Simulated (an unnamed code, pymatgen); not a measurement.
## BaCd2GaPb: Debye–Waller damping

```cif
data_sample
_cell_length_a 4.80951
_cell_length_b 4.80951
_cell_length_c 12.10649
_cell_angle_alpha 90.0000
_cell_angle_beta 90.0000
_cell_angle_gamma 90.0000
_space_group_name_H-M_alt 'I4mm'
_space_group_IT_number 107
loop_
_space_group_symop_operation_xyz
  'x,y,z'
  '-y,x,z'
  '-x,-y,z'
  'y,-x,z'
  '-x,y,z'
  'y,x,z'
  'x,-y,z'
  '-y,-x,z'
  'x+1/2,y+1/2,z+1/2'
  '-y+1/2,x+1/2,z+1/2'
  '-x+1/2,-y+1/2,z+1/2'
  'y+1/2,-x+1/2,z+1/2'
  '-x+1/2,y+1/2,z+1/2'
  'y+1/2,x+1/2,z+1/2'
  'x+1/2,-y+1/2,z+1/2'
  '-y+1/2,-x+1/2,z+1/2'
loop_
_atom_site_label
_atom_site_type_symbol
_atom_site_fract_x
_atom_site_fract_y
_atom_site_fract_z
_atom_site_occupancy
  Pb1 Pb 0.000000 0.000000 0.39108 1
  Ba1 Ba 0.000000 0.000000 0.00208 1
  Cd1 Cd 0.500000 0.000000 0.23860 1
  Ga1 Ga 0.500000 0.500000 0.12303 1
```

A made-up structure: cell and coordinates come from a r2SCAN relaxation of a made-up starting structure.

Calculated with pymatgen: kinematic powder X-ray diffraction, neutral independent atoms without anomalous dispersion, Lorentz-polarisation factor of an unpolarised beam without monochromator.

Radiation: Cu Kα1 X-rays, λ = 1.54056 Å; lines of intensity 0.5 or more, those present in all columns. Columns: (0) no thermal factor; (1) isotropic B of 0.91 Å² (Pb), 0.93 Å² (Ba), 0.98 Å² (Cd) and 1.14 Å² (Ga); (2) isotropic B of 1.82 Å² (Pb), 1.86 Å² (Ba), 1.96 Å² (Cd) and 2.28 Å² (Ga); (3) larger B, to be found. The cell is held.

```
2θ (°)  hkl  s² (Å⁻²)  I (0)  I (1)  I (2)  I (3)
 14.62  002    0.0068    7.7    8.0    8.3    9.1
 19.85  101    0.0125   17.7   18.3   18.9   20.1
 26.18  110    0.0216   12.1   12.2   12.4   12.7
 28.86  103    0.0262   56.1   56.3   56.6   57.1
 29.49  004    0.0273    3.8    3.8    3.8    3.8
 30.12  112    0.0284  100.0  100.0  100.0  100.0
 37.36  200    0.0432   61.7   59.9   58.1   54.7
 39.84  114    0.0489   31.2   29.9   28.6   26.2
 40.32  202    0.0501    2.8    2.7    2.6    2.5
 41.73  105    0.0534   32.6   31.1   29.6   26.9
 42.66  211    0.0557    5.5    5.3    5.0    4.6
 44.88  006    0.0614    3.6    3.4    3.2    2.9
 47.88  213    0.0694   28.1   26.1   24.1   20.7
 48.30  204    0.0705    3.7    3.4    3.1    2.7
 52.70  116    0.0830    5.0    4.5    4.0    3.2
 53.87  220    0.0865   21.2   18.9   16.9   13.4
 56.14  222    0.0933    1.1    1.0    0.9    0.7
 56.50  107    0.0944    2.2    2.0    1.8    1.5
 57.24  215    0.0967   25.8   22.7   19.9   15.4
 57.98  301    0.0990    1.1    1.0    0.9    0.7
 59.78  206    0.1046    6.1    5.3    4.6    3.5
 60.86  310    0.1081    2.6    2.2    1.9    1.4
 61.20  008    0.1092    5.1    4.3    3.7    2.7
 62.26  303    0.1126    6.5    5.5    4.7    3.5
 62.61  224    0.1137    1.6    1.4    1.2    0.9
 62.96  312    0.1149   23.8   20.2   17.2   12.4
```

**Question.** What mean B follows from the first and last columns?

ln(I/I₀) falls as −2B s², with s = sin θ/λ. The slope over the lines that keep I > 1.5 is -7.59 Å², so B ≈ 3.80 Å². The last column used isotropic B of 3.64 Å² (Pb), 3.72 Å² (Ba), 3.92 Å² (Cd) and 4.56 Å² (Ga); the stronger scatterers weigh most. In terms of ⟨u²⟩ = B/8π², that is 0.0481 Å².

Wall times in the study that this comes from, which may hold more runs than are used here (BaCd2GaPb), all on 4 threads of Arm Neoverse V1, shared host:

| program | run | level | atoms | k-mesh | cutoff | runs | wall time |
| --- | --- | --- | --- | --- | --- | --- | --- |
| pymatgen | X-ray powder pattern | – | – | – | – | 4 | 1.4 to 1.5 s each |
| unnamed code | cell relaxation | r2SCAN | 5 | 8×8×8 | 500 eV | 1 | 2 min |

[Logs are printed without paths, hosts, clocks, repeated set-up lines and the standing remarks that a program may print on its own settings, such as how far it seeks lower states.]

[A formula made up here can match a known compound.]
